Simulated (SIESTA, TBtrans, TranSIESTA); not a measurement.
**Transport through Ag(111) with the stacking steps -**

A study of how the conductance of Ag(111) with the stacking steps - changes with the level of theory. The current runs along the third cell vector; the first and last atoms are layers of the leads.

Main program and level: SIESTA 5.4.2, TranSIESTA 5.4.2 and TBtrans 5.4.2; PBE, numerical atomic orbitals (DZP), PseudoDojo norm-conserving files converted to PSML; other levels are named step by step, in the first sound run; inputs show where later runs differ.

Report form: the programs' logs are mostly left out.

**1. Starting point**

The cell holds 14 atoms: 14 Ag. Its edges and angles: a = 2.934 Å, b = 2.934 Å, c = 33.544 Å, α = 90.0°, β = 90.0°, γ = 60.0°. Regions: left electrode layer, 3 atoms (3 Ag); scattering region, 8 atoms (8 Ag); right electrode layer, 3 atoms (3 Ag). The structure's axis is c.

Coordinates:

```
Ag
1.0
     2.93449    0.00000    0.00000
     1.46725    2.54135    0.00000
     0.00000    0.00000   33.54405
Ag
14
Direct
  0.00000 0.00000 0.03571
  0.33333 0.33333 0.10714
  0.66667 0.66667 0.17857
  0.00000 0.00000 0.25000
  0.33333 0.33333 0.32143
  0.66667 0.66667 0.39286
  0.33333 0.33333 0.46429
  0.66667 0.66667 0.53571
  0.00000 0.00000 0.60714
  0.33333 0.33333 0.67857
  0.66667 0.66667 0.75000
  0.00000 0.00000 0.82143
  0.33333 0.33333 0.89286
  0.66667 0.66667 0.96429
```

**2. Bulk run of the lead**

The half-infinite leads enter through self-energies, which come from the Hamiltonian of one bulk principal layer. This run also gives the lead's Fermi level, to which the junction is matched.

Input file ELEC.fdf:

```
SystemLabel ELEC
NumberOfAtoms 3
NumberOfSpecies 1
%block ChemicalSpeciesLabel
  1 47 Ag
%endblock ChemicalSpeciesLabel
LatticeConstant 1.0 Ang
%block LatticeVectors
  2.934493 0.000000 0.000000
  1.467247 2.541346 0.000000
  0.000000 0.000000 7.188011
%endblock LatticeVectors
AtomicCoordinatesFormat Ang
%block AtomicCoordinatesAndAtomicSpecies
  0.000000 0.000000 1.198002 1
  1.467247 0.847115 3.594005 1
  2.934493 1.694230 5.990009 1
%endblock AtomicCoordinatesAndAtomicSpecies
XC.Functional GGA
XC.Authors PBE
PAO.BasisSize DZP
PAO.EnergyShift 0.01 Ry
PAO.SplitNorm 0.15
Mesh.Cutoff 300 Ry
ElectronicTemperature 300 K
Spin non-polarized
MaxSCFIterations 200
SCF.MustConverge true
SCF.DM.Tolerance 0.0001
SCF.H.Tolerance 0.001 eV
SCF.Mixer.Method Pulay
SCF.Mixer.Weight 0.05
SCF.Mixer.History 10
WriteMullikenPop 1
%block kgrid.MonkhorstPack
  10 0 0 0.0
  0 10 0 0.0
  0 0 14 0.0
%endblock kgrid.MonkhorstPack
Diag.ParallelOverK true
TS.HS.Save true
TS.DE.Save true
```

Started as:

```sh
OMP_NUM_THREADS=1 mpirun -n 4 siesta ELEC.fdf > dzp.lead.out
```

Wall time 10 s (4 MPI ranks of Arm Neoverse V2, shared host); peak memory 0.72 GiB.

Numbers from this step:

```
free energy                                    : -12651.3968 eV
Fermi energy                                   : -2.131 eV
orbitals                                       : 57
largest coupling past the next principal layer : 0 eV
```

SIESTA lists orbital radii in bohr. The longest on the lead's atoms, 6.90 bohr, is 3.65 Å, so two such orbitals overlap up to 7.30 Å; the nearest atoms of layers two apart are 9.73 Å apart. The projectors of the pseudopotentials let the Hamiltonian reach a little farther than the overlap.

The open system couples each principal layer to its neighbours alone. The stored Hamiltonian has no element past the next layer.

**3. The junction at zero bias, case PBE, DZP**

This step: PBE, numerical atomic orbitals (DZP), PseudoDojo norm-conserving files converted to PSML; open system by non-equilibrium Green functions (TranSIESTA 5.4.2).

The scattering region is made self-consistent with the leads attached; the density comes from a contour in the complex plane, and the charge is free to flow in or out.

Input file DEV.fdf:

```
SystemLabel DEV
NumberOfAtoms 14
NumberOfSpecies 1
%block ChemicalSpeciesLabel
  1 47 Ag
%endblock ChemicalSpeciesLabel
LatticeConstant 1.0 Ang
%block LatticeVectors
  2.934493 0.000000 0.000000
  1.467247 2.541346 0.000000
  0.000000 0.000000 33.544051
%endblock LatticeVectors
AtomicCoordinatesFormat Ang
%block AtomicCoordinatesAndAtomicSpecies
  0.000000 0.000000 1.198002 1
  1.467247 0.847115 3.594005 1
  2.934493 1.694230 5.990009 1
  0.000000 0.000000 8.386013 1
  1.467247 0.847115 10.782016 1
  2.934493 1.694230 13.178020 1
  1.467247 0.847115 15.574024 1
  2.934493 1.694230 17.970027 1
  0.000000 0.000000 20.366031 1
  1.467247 0.847115 22.762034 1
  2.934493 1.694230 25.158038 1
  0.000000 0.000000 27.554042 1
  1.467247 0.847115 29.950045 1
  2.934493 1.694230 32.346049 1
%endblock AtomicCoordinatesAndAtomicSpecies
XC.Functional GGA
XC.Authors PBE
PAO.BasisSize DZP
PAO.EnergyShift 0.01 Ry
PAO.SplitNorm 0.15
Mesh.Cutoff 300 Ry
ElectronicTemperature 300 K
Spin non-polarized
MaxSCFIterations 200
SCF.MustConverge true
SCF.DM.Tolerance 0.002
SCF.H.Tolerance 0.03 eV
TS.SCF.DM.Tolerance 0.0001
TS.SCF.H.Tolerance 2.205e-04 Ry
SCF.Mixer.Method Pulay
SCF.Mixer.Weight 0.05
SCF.Mixer.History 10
WriteMullikenPop 1
%block kgrid.MonkhorstPack
  10 0 0 0.0
  0 10 0 0.0
  0 0 2 0.0
%endblock kgrid.MonkhorstPack
%block TS.Elecs
  Left
  Right
%endblock TS.Elecs
%block TS.Elec.Left
  HS ELEC.TSHS
  DM-init bulk
  chemical-potential Left
  semi-inf-direction -A3
  electrode-position 1
  bulk true
  Eta 0.0001 eV
  Out-of-core true
  tbt.Out-of-core false
%endblock TS.Elec.Left
%block TS.Elec.Right
  HS ELEC.TSHS
  DM-init bulk
  chemical-potential Right
  semi-inf-direction +A3
  electrode-position end -1
  bulk true
  Eta 0.0001 eV
  Out-of-core true
  tbt.Out-of-core false
%endblock TS.Elec.Right
%block TS.ChemPots
  Left
  Right
%endblock TS.ChemPots
%block TS.ChemPot.Left
  mu V/2
  contour.eq
    begin
      C-Left
      T-Left
    end
%endblock TS.ChemPot.Left
%block TS.Contour.C-Left
  part circle
  from -110.0 eV + V/2 to -10 kT + V/2
  points 40
  method g-legendre
%endblock TS.Contour.C-Left
%block TS.Contour.T-Left
  part tail
  from prev to inf
  points 10
  method g-fermi
%endblock TS.Contour.T-Left
%block TS.ChemPot.Right
  mu -V/2
  contour.eq
    begin
      C-Right
      T-Right
    end
%endblock TS.ChemPot.Right
%block TS.Contour.C-Right
  part circle
  from -110.0 eV - V/2 to -10 kT - V/2
  points 40
  method g-legendre
%endblock TS.Contour.C-Right
%block TS.Contour.T-Right
  part tail
  from prev to inf
  points 10
  method g-fermi
%endblock TS.Contour.T-Right
TS.Elecs.Neglect.Principal true
TS.Contours.Eq.Pole 2.5 eV
%block TS.Contours.nEq
  neq
%endblock TS.Contours.nEq
%block TS.Contour.nEq.neq
  part line
  from -|V|/2 - 5 kT to |V|/2 + 5 kT
  delta 0.02 eV
  method mid-rule
%endblock TS.Contour.nEq.neq
Diag.ParallelOverK true
SaveElectrostaticPotential true
DM.UseSaveDM true
SolutionMethod transiesta
TS.Voltage 0 eV
TS.SCF.dQ.Converge false
TS.Contours.nEq.Eta 0.005 eV
```

Started as:

```sh
OMP_NUM_THREADS=1 mpirun -n 4 siesta DEV.fdf > dzp.scf0.out
```

It took 93 s on 4 MPI ranks; peak memory 0.93 GiB.

This step gave:

```yaml
orbitals: 266
excess_charge_of_the_open_region: -2.68e-4 e
```

The open region is not held to a fixed charge; it ends 2.7e-4 electron under neutrality, which is small.

**4. Transmission at zero bias, case PBE, DZP**

This step: PBE, numerical atomic orbitals (DZP), PseudoDojo norm-conserving files converted to PSML; open system by non-equilibrium Green functions (TBtrans 5.4.2).

T(E) comes from the Green function of the saved Hamiltonian with both leads attached, energy by energy.

Input file TBT.fdf:

```
TS.Voltage 0 eV
%block TBT.k
  18 0 0 0.0
  0 18 0 0.0
  0 0 1 0.0
%endblock TBT.k
%block TBT.Contour.line
  from -1.02 eV to 1.02 eV
  delta 0.04 eV
  method mid-rule
%endblock TBT.Contour.line
TBT.T.Bulk true
TBT.DOS.Gf true
TBT.T.Eig 0
TBT.Elecs.Eta 0.0001 eV
%include DEV.fdf
```

Started as:

```sh
OMP_NUM_THREADS=1 mpirun -n 4 tbtrans TBT.fdf > dzp.tbt0.out
```

Run time: 43 s. Hardware: 4 MPI ranks; peak memory 0.24 GiB.

Numbers from this step:

```yaml
transmission_at_the_fermi_level: 0.7874
open_channels_of_the_lead: 0.8053
conductance: 0.7929 G₀
conductance_per_area: 8.24e14 S/m²
```

One spin. Transmission against energy, zero at the Fermi level:

| energy (eV) | transmission |
| --- | --- |
| -1.000 | 0.650 |
| -0.920 | 0.654 |
| -0.880 | 0.656 |
| -0.800 | 0.660 |
| -0.720 | 0.664 |
| -0.640 | 0.666 |
| -0.600 | 0.667 |
| -0.520 | 0.703 |
| -0.440 | 0.742 |
| -0.360 | 0.767 |
| -0.320 | 0.775 |
| -0.240 | 0.781 |
| -0.160 | 0.791 |
| -0.120 | 0.795 |
| -0.040 | 0.802 |
| 0.000 | 0.787 |
| 0.040 | 0.790 |
| 0.120 | 0.795 |
| 0.160 | 0.796 |
| 0.240 | 0.799 |
| 0.320 | 0.801 |
| 0.360 | 0.802 |
| 0.440 | 0.787 |
| 0.520 | 0.795 |
| 0.600 | 0.797 |
| 0.640 | 0.836 |
| 0.720 | 0.875 |
| 0.800 | 0.878 |
| 0.880 | 0.879 |
| 0.920 | 0.879 |
| 1.000 | 0.879 |

At the mean Fermi level; k in fractions of b1, b2. Transmission by k, the first 40 of 164 rows:

| k1 | k2 | weight | t |
| --- | --- | --- | --- |
| -0.4444 | 2.16e-17 | 0.006173 | 0.9994 |
| -0.3889 | 2.33e-17 | 0.006173 | 0.9999 |
| -0.3333 | 1.79e-17 | 0.006173 | 0.9999 |
| -0.2778 | 2.32e-17 | 0.006173 | 0.9999 |
| -0.2222 | 1.08e-17 | 0.006173 | 0.9999 |
| -0.1667 | 8.97e-18 | 0.006173 | 0.9999 |
| -0.1111 | 5.39e-18 | 0.006173 | 0.9998 |
| -0.05556 | 2.70e-18 | 0.006173 | 2.58e-6 |
| 0 | 0 | 0.003086 | 1.88e-9 |
| 0.5 | -1.28e-17 | 0.003086 | 0.214 |
| -0.4444 | 0.05556 | 0.006173 | 0.7139 |
| -0.3889 | 0.05556 | 0.006173 | 0.9999 |
| -0.3333 | 0.05556 | 0.006173 | 0.9999 |
| -0.2778 | 0.05556 | 0.006173 | 0.9999 |
| -0.2222 | 0.05556 | 0.006173 | 0.9998 |
| -0.1667 | 0.05556 | 0.006173 | 0.9999 |
| -0.1111 | 0.05556 | 0.006173 | 0.9999 |
| -0.05556 | 0.05556 | 0.006173 | 0.9995 |
| 0 | 0.05556 | 0.006173 | 2.58e-6 |
| 0.05556 | 0.05556 | 0.006173 | 2.58e-6 |
| 0.1111 | 0.05556 | 0.006173 | 0.9995 |
| 0.1667 | 0.05556 | 0.006173 | 0.9999 |
| 0.2222 | 0.05556 | 0.006173 | 0.9999 |
| 0.2778 | 0.05556 | 0.006173 | 0.9998 |
| 0.3333 | 0.05556 | 0.006173 | 0.9999 |
| 0.3889 | 0.05556 | 0.006173 | 0.9999 |
| 0.4444 | 0.05556 | 0.006173 | 0.9999 |
| 0.5 | 0.05556 | 0.006173 | 0.7136 |
| -0.4444 | 0.1111 | 0.006173 | 4.03e-14 |
| -0.3889 | 0.1111 | 0.006173 | 0.9963 |
| -0.3333 | 0.1111 | 0.006173 | 0.9999 |
| -0.2778 | 0.1111 | 0.006173 | 0.9999 |
| -0.2222 | 0.1111 | 0.006173 | 0.9998 |
| -0.1667 | 0.1111 | 0.006173 | 0.9998 |
| -0.1111 | 0.1111 | 0.006173 | 0.9999 |
| -0.05556 | 0.1111 | 0.006173 | 0.9999 |
| 0 | 0.1111 | 0.006173 | 0.9998 |
| 0.05556 | 0.1111 | 0.006173 | 0.9995 |
| 0.1111 | 0.1111 | 0.006173 | 0.9998 |
| 0.1667 | 0.1111 | 0.006173 | 0.9999 |

Mulliken DOS an atom, one spin over height of the atomic layer and energy from the Fermi level.

Values in states/eV, 22 rows by 8 columns, each cell a mean:
```
0.128 0.134 0.131 0.130 0.132 0.134 0.135 0.127
0.133 0.140 0.139 0.139 0.139 0.140 0.142 0.134
0.143 0.153 0.155 0.157 0.156 0.154 0.153 0.144
0.179 0.191 0.195 0.195 0.192 0.193 0.193 0.180
0.138 0.145 0.145 0.145 0.144 0.145 0.144 0.133
0.112 0.115 0.113 0.113 0.114 0.117 0.120 0.113
0.110 0.114 0.113 0.113 0.112 0.114 0.119 0.114
0.104 0.110 0.111 0.111 0.109 0.107 0.110 0.106
0.105 0.113 0.114 0.114 0.112 0.108 0.110 0.107
0.108 0.118 0.120 0.120 0.117 0.112 0.111 0.108
0.113 0.124 0.127 0.127 0.124 0.119 0.115 0.109
0.126 0.138 0.141 0.141 0.138 0.136 0.130 0.117
0.136 0.145 0.146 0.146 0.145 0.148 0.145 0.129
0.146 0.151 0.151 0.151 0.151 0.159 0.162 0.148
0.148 0.155 0.157 0.158 0.156 0.162 0.165 0.150
0.147 0.155 0.159 0.161 0.158 0.161 0.164 0.153
0.140 0.150 0.153 0.153 0.150 0.151 0.150 0.140
0.083 0.089 0.088 0.088 0.088 0.087 0.086 0.082
0.087 0.093 0.093 0.093 0.092 0.091 0.089 0.084
0.092 0.097 0.098 0.098 0.098 0.098 0.097 0.089
0.098 0.102 0.101 0.101 0.101 0.104 0.106 0.099
0.100 0.104 0.103 0.102 0.103 0.105 0.109 0.105
```
Columns: height of the atomic layer (Å) from 8.39 to 25.2; rows upwards: energy from the Fermi level (eV) from -1 to 1.

One spin. The open channels of the lead by energy, zero at the Fermi level:

| energy (eV) | open channels of the lead |
| --- | --- |
| -1.000 | 0.670 |
| -0.920 | 0.670 |
| -0.800 | 0.670 |
| -0.720 | 0.670 |
| -0.600 | 0.670 |
| -0.520 | 0.707 |
| -0.440 | 0.744 |
| -0.320 | 0.818 |
| -0.240 | 0.824 |
| -0.160 | 0.824 |
| -0.040 | 0.824 |
| 0.000 | 0.805 |
| 0.040 | 0.805 |
| 0.160 | 0.805 |
| 0.240 | 0.805 |
| 0.320 | 0.805 |
| 0.440 | 0.805 |
| 0.520 | 0.805 |
| 0.600 | 0.805 |
| 0.720 | 0.879 |
| 0.800 | 0.879 |
| 0.920 | 0.879 |
| 1.000 | 0.879 |

One spin; device region. Table of density of states, device by energy, zero at the Fermi level; read off at these points:

energy (eV), density of states, device (states/eV) and a bar from the least value:
```
   -1.000       0.83 ####
   -0.920       0.83 ####
   -0.880       0.81 ####
   -0.800       0.77 ###
   -0.720       0.73 #
   -0.640       0.70 
   -0.600       0.69 
   -0.520       1.18 ###############
   -0.480       1.42 #######################
   -0.440       1.16 ###############
   -0.400       1.34 ####################
   -0.360       1.27 ##################
   -0.320       1.24 #################
   -0.240       1.22 #################
   -0.160       1.16 ###############
   -0.120       1.12 #############
   -0.040       1.08 ############
    0.000       0.99 #########
    0.040       0.96 ########
    0.120       0.92 #######
    0.160       0.91 #######
    0.240       0.88 ######
    0.320       0.87 #####
    0.360       0.87 #####
    0.440       0.91 #######
    0.520       0.92 #######
    0.600       1.09 ############
    0.640       1.40 ######################
    0.680       1.65 ##############################
    0.720       1.43 #######################
    0.800       1.19 ################
    0.880       1.10 #############
    0.920       1.08 ############
    1.000       1.04 ###########
```

The conductance is 0.793 G0. By hand: With G0 = 2e²/h = 77.48 µS, G = 0.793 × 77.48 µS = 61.4 µS, a resistance of 16.3 kΩ a cell. Per area that is a resistance of 0.00121 Ω µm².

**5. The junction at zero bias, case periodic cell**

This step: PBE, numerical atomic orbitals (DZP), PseudoDojo norm-conserving files converted to PSML; periodic run of the junction (SIESTA 5.4.2).

Changed here: periodic cell. A periodic run needs no contour and no self-energies in its cycle; at zero bias it agrees with the open one where the leads screen well.

Edit DEV.fdf of step 3 so:

```diff
@@ -39,6 +39,4 @@
 SCF.MustConverge true
-SCF.DM.Tolerance 0.002
-SCF.H.Tolerance 0.03 eV
-TS.SCF.DM.Tolerance 0.0001
-TS.SCF.H.Tolerance 2.205e-04 Ry
+SCF.DM.Tolerance 0.0001
+SCF.H.Tolerance 0.001 eV
 SCF.Mixer.Method Pulay
@@ -136,5 +134,3 @@
 DM.UseSaveDM true
-SolutionMethod transiesta
-TS.Voltage 0 eV
-TS.SCF.dQ.Converge false
-TS.Contours.nEq.Eta 0.005 eV
+SolutionMethod diagon
+TS.HS.Save true
```

Started as:

```sh
OMP_NUM_THREADS=1 mpirun -n 4 siesta DEV.fdf > periodic.scf0.out
```

It took 42 s on 4 MPI ranks; peak memory 0.93 GiB.

Counted from each run's Fermi level, the end layer's on-site energies lie 0.010 eV from those of the bulk electrode, a small step on average.

**6. T(E) at 0 V, case periodic cell**

This step: PBE, numerical atomic orbitals (DZP), PseudoDojo norm-conserving files converted to PSML; Hamiltonian of the periodic cell between leads' self-energies (TBtrans 5.4.2).

Edit TBT.fdf of step 4 so:

```diff
@@ -1,2 +1,3 @@
 TS.Voltage 0 eV
+TBT.HS DEV.TSHS
 %block TBT.k
```

Started as:

```sh
OMP_NUM_THREADS=1 mpirun -n 4 tbtrans TBT.fdf > periodic.tbt0.out
```

Run time: 43 s. Hardware: 4 MPI ranks; peak memory 0.24 GiB.

One spin. Table of transmission by energy, zero at the Fermi level:

| energy (eV) | transmission |
| --- | --- |
| -1.000 | 0.650 |
| -0.920 | 0.655 |
| -0.880 | 0.657 |
| -0.800 | 0.661 |
| -0.720 | 0.664 |
| -0.640 | 0.666 |
| -0.600 | 0.667 |
| -0.520 | 0.705 |
| -0.440 | 0.742 |
| -0.360 | 0.771 |
| -0.320 | 0.777 |
| -0.240 | 0.783 |
| -0.160 | 0.792 |
| -0.120 | 0.797 |
| -0.040 | 0.804 |
| 0.000 | 0.788 |
| 0.040 | 0.791 |
| 0.120 | 0.795 |
| 0.160 | 0.797 |
| 0.240 | 0.800 |
| 0.320 | 0.802 |
| 0.360 | 0.802 |
| 0.440 | 0.788 |
| 0.520 | 0.796 |
| 0.600 | 0.800 |
| 0.640 | 0.839 |
| 0.720 | 0.877 |
| 0.800 | 0.878 |
| 0.880 | 0.879 |
| 0.920 | 0.879 |
| 1.000 | 0.879 |

The conductance is 0.794 G0, within 0.5 % of that of the case PBE, DZP. Per area that is a resistance of 0.00121 Ω µm².

**7. The junction at zero bias, case basis DZ**

This step: PBE, numerical atomic orbitals (DZ), PseudoDojo norm-conserving files converted to PSML; open system by non-equilibrium Green functions (TranSIESTA 5.4.2).

Changed here: basis DZ. A smaller basis is cheaper as a rule and a larger one more complete; the conductance shows what that is worth. The electrode was run again at this level first.

Edit DEV.fdf of step 5 so:

```diff
@@ -31,3 +31,3 @@
 XC.Authors PBE
-PAO.BasisSize DZP
+PAO.BasisSize DZ
 PAO.EnergyShift 0.01 Ry
@@ -39,4 +39,6 @@
 SCF.MustConverge true
-SCF.DM.Tolerance 0.0001
-SCF.H.Tolerance 0.001 eV
+SCF.DM.Tolerance 0.002
+SCF.H.Tolerance 0.03 eV
+TS.SCF.DM.Tolerance 0.0001
+TS.SCF.H.Tolerance 2.205e-04 Ry
 SCF.Mixer.Method Pulay
@@ -134,3 +136,5 @@
 DM.UseSaveDM true
-SolutionMethod diagon
-TS.HS.Save true
+SolutionMethod transiesta
+TS.Voltage 0 eV
+TS.SCF.dQ.Converge false
+TS.Contours.nEq.Eta 0.005 eV
```

Started as:

```sh
OMP_NUM_THREADS=1 mpirun -n 4 siesta DEV.fdf > dz.scf0.out
```

The job ended after 53 s (4 MPI ranks; peak memory 0.82 GiB).

The open region is not held to a fixed charge; it ends 4.8e-4 electron over neutrality, which is small.

**8. T(E) at 0 V, case basis DZ**

This step: PBE, numerical atomic orbitals (DZ), PseudoDojo norm-conserving files converted to PSML; open system by non-equilibrium Green functions (TBtrans 5.4.2).

Edit TBT.fdf of step 6 so:

```diff
@@ -1,3 +1,2 @@
 TS.Voltage 0 eV
-TBT.HS DEV.TSHS
 %block TBT.k
```

Started as:

```sh
OMP_NUM_THREADS=1 mpirun -n 4 tbtrans TBT.fdf > dz.tbt0.out
```

It took 27 s on 4 MPI ranks; peak memory 0.23 GiB.

One spin. The transmission by energy, zero at the Fermi level:

| energy (eV) | transmission |
| --- | --- |
| -1.000 | 0.667 |
| -0.920 | 0.682 |
| -0.800 | 0.734 |
| -0.720 | 0.738 |
| -0.600 | 0.741 |
| -0.520 | 0.776 |
| -0.440 | 0.779 |
| -0.320 | 0.780 |
| -0.240 | 0.780 |
| -0.160 | 0.780 |
| -0.040 | 0.780 |
| 0.000 | 0.781 |
| 0.040 | 0.781 |
| 0.160 | 0.822 |
| 0.240 | 0.840 |
| 0.320 | 0.852 |
| 0.440 | 0.861 |
| 0.520 | 0.865 |
| 0.600 | 0.899 |
| 0.720 | 0.905 |
| 0.800 | 0.906 |
| 0.920 | 0.908 |
| 1.000 | 0.908 |

The conductance is 0.783 G0, 1.2 % under that of the case PBE, DZP. Per area that is a resistance of 0.00123 Ω µm².

**9. The junction at zero bias, case basis SZP**

This step: PBE, numerical atomic orbitals (SZP), PseudoDojo norm-conserving files converted to PSML; open system by non-equilibrium Green functions (TranSIESTA 5.4.2).

Changed here: basis SZP. A smaller basis is cheaper as a rule and a larger one more complete; the conductance shows what that is worth. The electrode was run again at this level first.

Edit DEV.fdf of step 7 so:

```diff
@@ -31,3 +31,3 @@
 XC.Authors PBE
-PAO.BasisSize DZ
+PAO.BasisSize SZP
 PAO.EnergyShift 0.01 Ry
```

Started as:

```sh
OMP_NUM_THREADS=1 mpirun -n 4 siesta DEV.fdf > szp.scf0.out
```

Run time: 42 s. Hardware: 4 MPI ranks; peak memory 0.86 GiB.

The open region is not held to a fixed charge; it ends 1.6e-4 electron under neutrality, which is small.

**10. T(E) at 0 V, case basis SZP**

This step: PBE, numerical atomic orbitals (SZP), PseudoDojo norm-conserving files converted to PSML; open system by non-equilibrium Green functions (TBtrans 5.4.2).

TBT.fdf is that of step 8.

Started as:

```sh
OMP_NUM_THREADS=1 mpirun -n 4 tbtrans TBT.fdf > szp.tbt0.out
```

Run time: 17 s. Hardware: 4 MPI ranks; peak memory 0.23 GiB.

One spin. Table of transmission by energy, zero at the Fermi level:

energy (eV), transmission and a bar from the least value:
```
   -1.000      0.650 
   -0.920      0.654 
   -0.800      0.661 #
   -0.720      0.665 ##
   -0.600      0.668 ##
   -0.520      0.723 #########
   -0.440      0.742 ############
   -0.320      0.777 #################
   -0.240      0.783 #################
   -0.160      0.791 ##################
   -0.040      0.804 ####################
    0.000      0.807 #####################
    0.040      0.792 ###################
    0.160      0.798 ###################
    0.240      0.800 ####################
    0.320      0.802 ####################
    0.440      0.801 ####################
    0.520      0.794 ###################
    0.600      0.819 ######################
    0.720      0.876 ##############################
    0.800      0.878 ##############################
    0.920      0.879 ##############################
    1.000      0.879 ##############################
```

The conductance is 0.801 G0, 1.0 % over that of the case PBE, DZP. Per area that is a resistance of 0.00120 Ω µm².

(Part 1 of 2 ends here.)

[Logs are printed without paths, hosts, clocks, repeated set-up lines and the standing remarks that a program may print on its own settings, such as how far it seeks lower states.]

[Hosts, paths, dates, database ids (printed as entryN), source tags and the programs' standing remarks are cut or masked in the printed files.]
